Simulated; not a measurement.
# VGe2N4 monolayer in a perpendicular field, part 3 of 4

Aim: how the VGe2N4 monolayer screens a field along its normal, and what the field does to its bands. A positive field points along +c.

Plane-wave DFT, PBE-D3(BJ), built-in PAW.

So far, gap along the path (eV): 0.202 in steps 3, 4, 5, 6 and 7.

### Step 8. Single point, field 0.35 V/Å

input.yaml reads:

```yaml
crystal:
  lattice:
    - [2.9841861693, 0.0, 0.0]
    - [-1.4920930847, 2.5843810322, 0.0]
    - [0.0, 0.0, 25.3196034492]
  atoms:
    - { symbol: "N", position: [0.0, 0.0, 0.355455804] }
    - { symbol: Ge, position: [0.3333333333, 0.6666666667, 0.3811232178] }
    - { symbol: "N", position: [0.3333333333, 0.6666666667, 0.4552747231], spin: -0.05 }
    - { symbol: V, position: [0.0, 0.0, 0.5], spin: 0.76 }
    - { symbol: "N", position: [0.3333333333, 0.6666666667, 0.5447252769], spin: -0.05 }
    - { symbol: Ge, position: [0.3333333333, 0.6666666667, 0.6188767822] }
    - { symbol: "N", position: [0.0, 0.0, 0.644544196] }
magnetization:
  spin_polarized: true
kpoints:
  mp_grid: { grid: [18, 18, 1] }
  band_path:
    path: [[0, 0, 0], [0.5, 0, 0], [0.33333333, 0.33333333, 0], [0, 0, 0]]
    npoints: 16
hamiltonian:
  xc: pbe
  dispersion: d3bj
scf:
  occupations: { method: fermi_dirac, width: 0.02585 }
  convergence: { dr2_threshold: 1.0e-10 }
efield:
  axis: 3
  dipole_correction: true
  ramp_position: 0.9141
  ramp_width: 0.1719
  amplitude: 0.35
output:
  dos: { projected: true, e_range: [-6, 5] }
  bader: true
  write_potential: true
  write_density: true
  volumetric_format: npy
  elf: true
```

Launch:

```bash
> dft run input.yaml --threads 4 --pin off --max-ram 6144MiB --backend cpu --events-out ev --progress --plain --runs-dir out
```

Numbers of over 12 decimals in the logs are rounded to 6 here.

Output:

```text
[...]
Crystal: 7 atoms, lattice volume = 195.272 Å³
Basis set: ecut = 420 eV, 3721 PW (Γ)
Bands: 38, of which v1, the nominal top of the filled ones, is band 31 counted from 1 (30 counted from 0)
Symmetry: 6 space group operations
k-points: 37 of 324 (time reversal used)
[...]
Starting moments: Σ|m| = 0.86 μB on 3 of 7 sites
[...]
--- Bader charges: 7 sites ---
  site symbol  charge [e]  shift [e]    m [muB]
     0      N     -1.4900     0.0163     0.0060
     1     Ge      1.9831     0.0212     0.0074
     2      N     -1.3967     0.0049     0.0009
     3      V      1.7809     0.0000     0.9665
     4      N     -1.3937     0.0049     0.0017
     5     Ge      1.9848     0.0213     0.0075
     6      N     -1.4683     0.0164     0.0066
  estimated error of the sums over rays = 7.3e-4 e
[key lines of the parts left out:]
SCF converged after 16 iterations
Magnetization: 0.9966 μB (30.9983 up, 30.0017 down)
Free energy (F): -13041.473033 eV
Fermi energy:    1.022169 eV
Dipole field:    D = 0.114595 V/Å  (p = 0.123664 e·Å, saw-weighted, corrected)
```

Wall time 56 s (4 threads of Arm Neoverse V1, shared host); peak memory 0.9 GiB.

The dipole is 0.124 e·Å, and the gap 0.200 eV.

### Step 9. Response, atoms held

This step: plane-wave DFT, PBE-D3(BJ), built-in PAW; response to a field along the normal, atoms held.

The dipoles give the slope, and the difference of two potentials shows where the field is screened.

This step gave:

| Property | Result |
| --- | --- |
| equivalent conductor thickness p/(ε₀AE) | 8.288 Å |
| distance between the outer atoms | 7.320 Å |

Dipole of the cell against applied field:

```csv
applied field (V/Å),dipole of the cell (e·Å)
-0.200,-0.0707
-0.100,-0.0353
0.000,-1.7e-7
0.100,0.0353
0.200,0.0706
0.350,0.124
```

The total moment stays at 0.997 μB for applied field from -0.2 to 0.35 V/Å.

Local field over the applied field, running mean. From the potentials at -0.1 and 0.1 V/Å; running mean over 2.5 Å. Local field over applied field against z:

```csv
z (Å),local field over applied field
4.5,1.000
5.0,0.999
5.5,0.995
6.0,0.985
6.5,0.954
7.0,0.878
7.5,0.742
8.0,0.577
8.5,0.400
9.0,0.261
9.5,0.174
10.0,0.135
10.5,0.121
11.0,0.111
11.5,0.0942
12.0,0.0674
12.5,0.0479
13.0,0.0530
13.5,0.0770
14.0,0.103
14.5,0.114
15.0,0.126
15.5,0.144
16.0,0.199
16.5,0.305
17.0,0.463
17.5,0.638
18.0,0.797
18.5,0.913
19.0,0.969
19.5,0.990
20.0,0.997
20.5,0.999
21.0,1.000
```

The induced electron density oscillates, so the rows of the table below give means over windows of 0.5 Å about each position, cut where the curve ends. Its maxima inside the range that stand out by 2 % of the span (Å: e/Å³ per V/Å): 8.30: 0.00384, 9.28: 0.00170, 10.69: 0.00105, 11.53: 0.00174, 13.08: 8.6e-4, 14.07: 2.3e-4, 15.47: 0.00186, 16.46: -6.4e-4. Its minima: 8.86: 6.4e-4, 9.85: -0.00186, 11.25: -2.3e-4, 12.24: -8.6e-4, 13.79: -0.00174, 14.63: -0.00105, 16.04: -0.00170, 17.02: -0.00384.

Electrons, planar mean, per unit field. Table of induced electron density by z; means over each step:

```csv
z (Å),induced electron density (e/Å³ per V/Å)
4.5,1.5e-6
5.0,5.6e-6
5.5,2.0e-5
6.0,6.9e-5
6.5,2.2e-4
7.0,6.5e-4
7.5,0.00168
8.0,0.00331
8.5,0.00287
9.0,0.00113
9.5,2.1e-4
10.0,-0.00136
10.5,6.3e-4
11.0,3.1e-4
11.5,0.00103
12.0,-1.9e-4
12.5,-3.5e-4
13.0,6.3e-4
13.5,-6.0e-4
14.0,-4.8e-4
14.5,-7.1e-4
15.0,4.6e-5
15.5,0.00139
16.0,-0.00109
16.5,-0.00129
17.0,-0.00353
17.5,-0.00275
18.0,-0.00122
18.5,-4.4e-4
19.0,-1.5e-4
19.5,-4.4e-5
20.0,-1.3e-5
20.5,-3.5e-6
21.0,-9.9e-7
```

By hand: between -0.1 and 0.1 V/Å the dipole changes by 0.07064 e·Å, a slope of 0.3532 e·Å²/V. A perfect conductor of thickness t has p = ε₀AEt, so t = 180.95 × 0.3532 / 7.712 = 8.29 Å (e/ε₀ = 180.95 V·Å, A in Å²).

The induced dipole is that of a conductor 8.29 Å thick.

### Step 10. Field on, atoms free, field 0.1 V/Å

This step: plane-wave DFT, PBE-D3(BJ), built-in PAW.

Now the atoms may follow the field. A weak field makes forces of meV/Å to tens of meV/Å, so the force tolerance is set well below the usual one.

input.yaml, the sections that differ from step 8:

```yaml
kpoints:
  mp_grid: { grid: [12, 12, 1] }
efield:
  axis: 3
  dipole_correction: true
  ramp_position: 0.9372
  ramp_width: 0.1256
  amplitude: 0.1
relax:
  f_tol: 0.001
  max_steps: 60
output:
  write_potential: true
  write_density: true
  volumetric_format: npy
# crystal, magnetization, hamiltonian, scf: as in step 8
```

Output:

```text
[...]
Crystal: 7 atoms, lattice volume = 195.272 Å³
Basis set: ecut = 420 eV, 3721 PW (Γ), exchange–correlation on 40×40×360 points (8 copies of the dense FFT grid, shifted against one another)
Bands: 38, of which v1, the nominal top of the filled ones, is band 31 counted from 1 (30 counted from 0)
Symmetry: 6 space group operations
k-points: 19 of 144 (time reversal used)
[...]
Starting moments: Σ|m| = 0.86 μB on 3 of 7 sites
[...]
SCF iter   1: F=—  HF=-13036.493966 eV  |F-HF|=—  |Δ(HF+E_count)|=         —  Δρ=4.75e-2 (↑4.75e-2 ↓4.63e-2)  dr2=1.99e1  dr2_m=2.54e-2  M=0.597 μB ∫|m|=0.722 μB  β_m=1.00  ethr=3.10e-3  p=0.040 e·Å  D=3.74e-2 V/Å  ΔV_dip=-0.95 eV  dr2_dipole=3.91e-4  V_vac-E_F(+/−)=7.22/6.02 eV  ⟨swp⟩=9.7  Hψ=6831  notcnv=0
[...]
SCF iter  19: F=-13041.453276 eV  HF=-13041.453276 eV  |F-HF|=4.89e-10  |Δ(HF+E_count)|=  5.15e-10  Δρ=4.29e-8 (↑4.29e-8 ↓3.16e-8)  dr2=8.15e-12  dr2_m=1.28e-13  M=0.997 μB ∫|m|=1.226 μB  ethr=1.00e-12  p=0.035 e·Å  D=3.27e-2 V/Å  ΔV_dip=-0.83 eV  dr2_dipole=5.59e-15  V_vac-E_F(+/−)=6.43/5.12 eV  ⟨swp⟩=5.9  Hψ=7074  notcnv=0
SCF 1 converged in 19 iterations: F = -13041.453276 eV  dr2 = 8.15e-12
[...]
relax step   1: F+E_penalty+E_count = -13041.45327616 eV  Δ(F+E_penalty+E_count) = +0.000e0 eV  max|allowed force component| = 5.550e-2 eV/Å  Δτ_max = 0.0000 Å  (19 SCF iters, accepted)
[...]
SCF iter  11: F=-13041.453367 eV  HF=-13041.453367 eV  |F-HF|=6.37e-11  |Δ(HF+E_count)|=  3.64e-12  Δρ=4.00e-8 (↑4.00e-8 ↓3.73e-8)  dr2=1.87e-12  dr2_m=1.81e-12  M=0.997 μB ∫|m|=1.226 μB  ethr=1.00e-12  p=0.036 e·Å  D=3.37e-2 V/Å  ΔV_dip=-0.85 eV  dr2_dipole=9.92e-15  V_vac-E_F(+/−)=6.42/5.13 eV  ⟨swp⟩=5.8  Hψ=7019  notcnv=0
SCF 2 converged in 11 iterations: F = -13041.453367 eV  dr2 = 1.87e-12
relax step   2: F+E_penalty+E_count = -13041.45336665 eV  Δ(F+E_penalty+E_count) = -9.049e-5 eV  max|allowed force component| = 2.554e-2 eV/Å  Δτ_max = 0.0013 Å  (11 SCF iters, accepted)
SCF iter   1: F=—  HF=-13041.453376 eV  |F-HF|=—  |Δ(HF+E_count)|=         —  Δρ=5.25e-5 (↑5.25e-5 ↓5.19e-5)  dr2=3.66e-5  dr2_m=6.90e-8  M=0.997 μB ∫|m|=1.226 μB  β_m=1.00  ethr=3.42e-7  p=0.036 e·Å  D=3.37e-2 V/Å  ΔV_dip=-0.85 eV  dr2_dipole=1.47e-5  V_vac-E_F(+/−)=6.42/5.13 eV  ⟨swp⟩=2.1  Hψ=2723  notcnv=0  defer=65
[...]
SCF iter  10: F=-13041.453391 eV  HF=-13041.453391 eV  |F-HF|=1.46e-11  |Δ(HF+E_count)|=  3.27e-11  Δρ=3.42e-8 (↑3.42e-8 ↓3.22e-8)  dr2=1.17e-11  dr2_m=1.53e-14  M=0.997 μB ∫|m|=1.226 μB  ethr=1.00e-12  p=0.037 e·Å  D=3.46e-2 V/Å  ΔV_dip=-0.88 eV  dr2_dipole=5.42e-13  V_vac-E_F(+/−)=6.40/5.14 eV  ⟨swp⟩=5.2  Hψ=6931  notcnv=0
SCF 3 converged in 10 iterations: F = -13041.453391 eV  dr2 = 1.17e-11
relax step   3: F+E_penalty+E_count = -13041.45339091 eV  Δ(F+E_penalty+E_count) = -2.426e-5 eV  max|allowed force component| = 4.697e-3 eV/Å  Δτ_max = 0.0011 Å  (10 SCF iters, accepted)
SCF iter   1: F=—  HF=-13041.453360 eV  |F-HF|=—  |Δ(HF+E_count)|=         —  Δρ=1.53e-5 (↑1.52e-5 ↓1.53e-5)  dr2=1.22e-6  dr2_m=1.43e-8  M=0.997 μB ∫|m|=1.226 μB  β_m=1.00  ethr=6.75e-8  p=0.037 e·Å  D=3.46e-2 V/Å  ΔV_dip=-0.88 eV  dr2_dipole=3.48e-8  V_vac-E_F(+/−)=6.40/5.14 eV  ⟨swp⟩=2.0  Hψ=2525  notcnv=0  defer=65
[...]
SCF iter   8: F=-13041.453392 eV  HF=-13041.453392 eV  |F-HF|=4.73e-11  |Δ(HF+E_count)|=  1.64e-11  Δρ=7.79e-8 (↑7.56e-8 ↓7.79e-8)  dr2=5.00e-11  dr2_m=3.35e-14  M=0.997 μB ∫|m|=1.226 μB  ethr=1.00e-12  p=0.037 e·Å  D=3.46e-2 V/Å  ΔV_dip=-0.88 eV  dr2_dipole=1.01e-12  V_vac-E_F(+/−)=6.40/5.14 eV  ⟨swp⟩=6.0  Hψ=7505  notcnv=0
SCF 4 converged in 8 iterations: F = -13041.453392 eV  dr2 = 5.00e-11
relax step   4: F+E_penalty+E_count = -13041.45339151 eV  Δ(F+E_penalty+E_count) = -5.993e-7 eV  max|allowed force component| = 9.218e-4 eV/Å  Δτ_max = 0.0003 Å  (8 SCF iters, accepted)
[...]
the band table was solved once a step of the walk had ended and its energy, with any forces and stress, was formed, with the checks that follow a solve (7704 applications of the Hamiltonian). They found nothing against the state; the energy, forces and stress were not computed again (output.eigenvalues in the input reference)
[...]
SCF converged after 8 iterations
Stability not checked: this state was not tested for a lower state beside it, because the mixer in use, unlike msr1, does not test its closes by its own steps (another_mixer; see scf.mixing.algorithm and scf.lower_state_search)
Magnetization: 0.9967 μB (30.9983 up, 30.0017 down)
Absolute magnetization: 1.2264 μB (∫|ρ↑−ρ↓|, with the PAW one-centre terms)
[...]
Per-site moments (μB) at R_I (Å): [(0.00367114, 0.759881), (0.00303444, 0.759881), (-0.049486, 0.773999), (0.778473, 0.850480), (-0.049026, 0.774948), (0.00308366, 0.759154), (0.00389586, 0.759154)]
Free energy (F): -13041.453392 eV
[...]
Internal energy: -13041.452908 eV  (E = F + TS)
E sigma→0 (E₀):  -13041.453150 eV
Entropy (-TS):   -0.000484 eV (-0.069 meV/atom)
Fermi energy:    1.027356 eV
Dipole field:    D = 0.034606 V/Å  (p = 0.037345 e·Å, saw-weighted, corrected)
Work function:   not extracted (applied field tilts the vacuum); planar V_es + V_field profile in the machine report
[...]
--- Forces (eV/Å), atoms counted from 1 ---
  atom   1  N      0.00000000     0.00000000     0.00030453
  atom   2  Ge    -0.00000000    -0.00000000     0.00092280
  atom   3  N      0.00000000     0.00000000    -0.00055055
  atom   4  V      0.00000000     0.00000000    -0.00046061
  atom   5  N      0.00000000     0.00000000     0.00020350
  atom   6  Ge    -0.00000000    -0.00000000    -0.00078221
  atom   7  N      0.00000000     0.00000000     0.00036929
  max |Σ_I F_I| component: 6.76e-6 eV/Å
--- Band table (eV; the first three rows and the last of 38) ---
  k-point 0 ↑: bands = [... 27 lower, -0.9622, -0.9622, -0.3748, 0.9331, 3.2711, 3.2711, 3.3171, 3.4723, ... 3 higher]
  k-point 1 ↑: bands = [... 27 lower, -1.1478, -1.0711, -0.2341, 0.9426, 3.0489, 3.0699, 3.3874, 3.4018, ... 3 higher]
  k-point 2 ↑: bands = [... 27 lower, -1.4513, -1.3463, -0.2728, 0.6982, 2.8549, 2.9476, 3.1662, 3.7076, ... 3 higher]
  k-point 18 ↓: bands = [... 27 lower, -2.2902, -1.1064, -0.6004, 1.3086, 2.6954, 3.7247, 4.1385, 4.1946, ... 3 higher]
--- Relaxed structure (4 steps of the walk, 4 accepted, 0 SCFs on fresh bases) ---
  F+E_penalty+E_count = -13041.45339151 eV   max|allowed force component| = 9.218e-4 eV/Å
  atoms:
    - { symbol: N, position: [1.0635906561430954e-17, -5.1357255561991306e-17, 0.355390] }
    - { symbol: Ge, position: [0.333333, 0.666667, 0.381138] }
    - { symbol: N, position: [0.333333, 0.666667, 0.455245] }
    - { symbol: V, position: [1.0549179192334721e-17, -5.135725556199035e-17, 0.500026] }
    - { symbol: N, position: [0.333333, 0.666667, 0.544752] }
    - { symbol: Ge, position: [0.333333, 0.666667, 0.618950] }
    - { symbol: N, position: [1.061476280732005e-17, -5.1357255561991084e-17, 0.644500] }
```

It took 38 s on 4 threads; peak memory 0.65 GiB; 2.4 min of CPU time.

Hardly anything moved in the relaxation; the energy changed by under 0.2 meV an atom.

Numbers from this step:

```yaml
energy_at_zero_smearing: -13041.4531 eV
total_moment: 0.9967 μB
site_moments: 0.003671, 0.003034, -0.04949, 0.7785, -0.04903, 0.003084, 0.003896 μB
dipole_along_the_normal: 0.03735 e·Å
```

The relaxation took 4 steps and lowered the energy by 1.2e-4 eV; the largest force on the free atoms ends at 9.2e-4 eV/Å.

The dipole is 0.0373 e·Å, and the gap on the mesh 0.222 eV.

### Step 11. Field on, atoms free, field -0.1 V/Å

The opposite sign, again from the field-free geometry; the difference of the two cancels what relaxes without a field.

input.yaml, as its differences from that of step 10:

```diff
@@ -28,3 +28,3 @@
   ramp_width: 0.1256
-  amplitude: 0.1
+  amplitude: -0.1
 relax:
```

Output:

```text
[...]
Crystal: 7 atoms, lattice volume = 195.272 Å³
Basis set: ecut = 420 eV, 3721 PW (Γ), exchange–correlation on 40×40×360 points (8 copies of the dense FFT grid, shifted against one another)
Bands: 38, of which v1, the nominal top of the filled ones, is band 31 counted from 1 (30 counted from 0)
Symmetry: 6 space group operations
[...]
- { symbol: Ge, position: [0.333333, 0.666667, 0.381050] }
    - { symbol: N, position: [0.333333, 0.666667, 0.455248] }
    - { symbol: V, position: [1.0597926235067276e-17, -5.13572555619909e-17, 0.499974] }
    - { symbol: N, position: [0.333333, 0.666667, 0.544755] }
    - { symbol: Ge, position: [0.333333, 0.666667, 0.618862] }
    - { symbol: N, position: [1.051119926554321e-17, -5.1357255561989925e-17, 0.644610] }
[key lines of the parts left out:]
SCF converged after 9 iterations
Magnetization: 0.9967 μB (30.9983 up, 30.0017 down)
Free energy (F): -13041.453392 eV
Fermi energy:    1.027353 eV
Dipole field:    D = -0.034605 V/Å  (p = -0.037344 e·Å, saw-weighted, corrected)
```

Run time: 39 s. Hardware: 4 threads; peak memory 0.65 GiB.

Hardly anything moved in the relaxation; the energy changed by under 0.2 meV an atom.

Numbers from this step:

```
site moments            : 0.003896, 0.003084, -0.04903, 0.7785, -0.04949, 0.003034, 0.003671 μB
dipole along the normal : -0.03734 e·Å
```

The relaxation took 4 steps and lowered the energy by 1.2e-4 eV; the largest force on the free atoms ends at 9.2e-4 eV/Å.

The dipole is -0.0373 e·Å, and the gap on the mesh 0.222 eV.

### Step 12. Response, atoms relaxed

This step: plane-wave DFT, PBE-D3(BJ), built-in PAW; response to a field along the normal, atoms relaxed.

The same analysis on the two relaxed runs holds the ionic part too; their mesh is coarser, so small differences from the held value can come from that.

This step gave:

```
equivalent conductor thickness p/(ε₀AE) : 8.762 Å
```

Dipole of the cell against applied field:

```csv
applied field (V/Å),dipole of the cell (e·Å)
-0.1000,-0.0373
0.1000,0.0373
```

The total moment stays at 0.997 μB for applied field from -0.1 to 0.1 V/Å.

Local field over the applied field, running mean. From the potentials at -0.1 and 0.1 V/Å; running mean over 2.5 Å. Table of local field over applied field by z:

```csv
z (Å),local field over applied field
4.5,1.000
5.0,0.999
5.5,0.995
6.0,0.985
6.5,0.951
7.0,0.846
7.5,0.707
8.0,0.677
8.5,0.376
9.0,0.126
9.5,0.0943
10.0,0.0850
10.5,-0.0309
11.0,0.0771
11.5,0.129
12.0,0.0335
12.5,0.0148
13.0,0.00981
13.5,0.0779
14.0,0.125
14.5,0.0212
15.0,-0.0112
15.5,0.120
16.0,0.0803
16.5,0.195
17.0,0.512
17.5,0.706
18.0,0.725
18.5,0.901
19.0,0.968
19.5,0.990
20.0,0.997
20.5,0.999
21.0,1.000
```

Electrons, planar mean, per unit field. The induced electron density by z:

z (Å), induced electron density (e/Å³ per V/Å) and a bar from the least value:
```
      5.0     0.0000 ################
      5.5     0.0000 ################
      6.0     0.0001 ################
      6.5     0.0002 ################
      7.0     0.0006 ################
      7.5     0.0019 ################
      8.0     0.0055 #################
      8.5     0.0130 ###################
      9.0    -0.0083 #############
      9.5    -0.0629 
     10.0     0.0422 ##########################
     10.5     0.0042 #################
     11.0     0.0018 ################
     11.5     0.0003 ################
     12.0    -0.0097 #############
     12.5    -0.0126 ############
     13.0     0.0186 ####################
     13.5     0.0035 ################
     14.0    -0.0004 ###############
     14.5    -0.0027 ###############
     15.0    -0.0074 ##############
     15.5    -0.0513 ###
     16.0     0.0585 ##############################
     16.5    -0.0028 ###############
     17.0    -0.0105 #############
     17.5    -0.0038 ###############
     18.0    -0.0013 ###############
     18.5    -0.0004 ###############
     19.0    -0.0001 ################
     19.5     0.0000 ################
     20.0     0.0000 ################
     20.5     0.0000 ################
```

The induced dipole is that of a conductor 8.76 Å thick.

[end of part 3 of 4]

[Logs are printed without paths, hosts, clocks, repeated set-up lines and the standing remarks that a program may print on its own settings, such as how far it seeks lower states.]

[Hosts, paths, dates, database ids (printed as entryN), source tags and the programs' standing remarks are cut or masked in the printed files.]

[Maps of the electrostatic potential energy from the program leave out the sawtooth potential of an applied field or a dipole correction, so their vacuum need not be flat; planar profiles and work functions include it.]
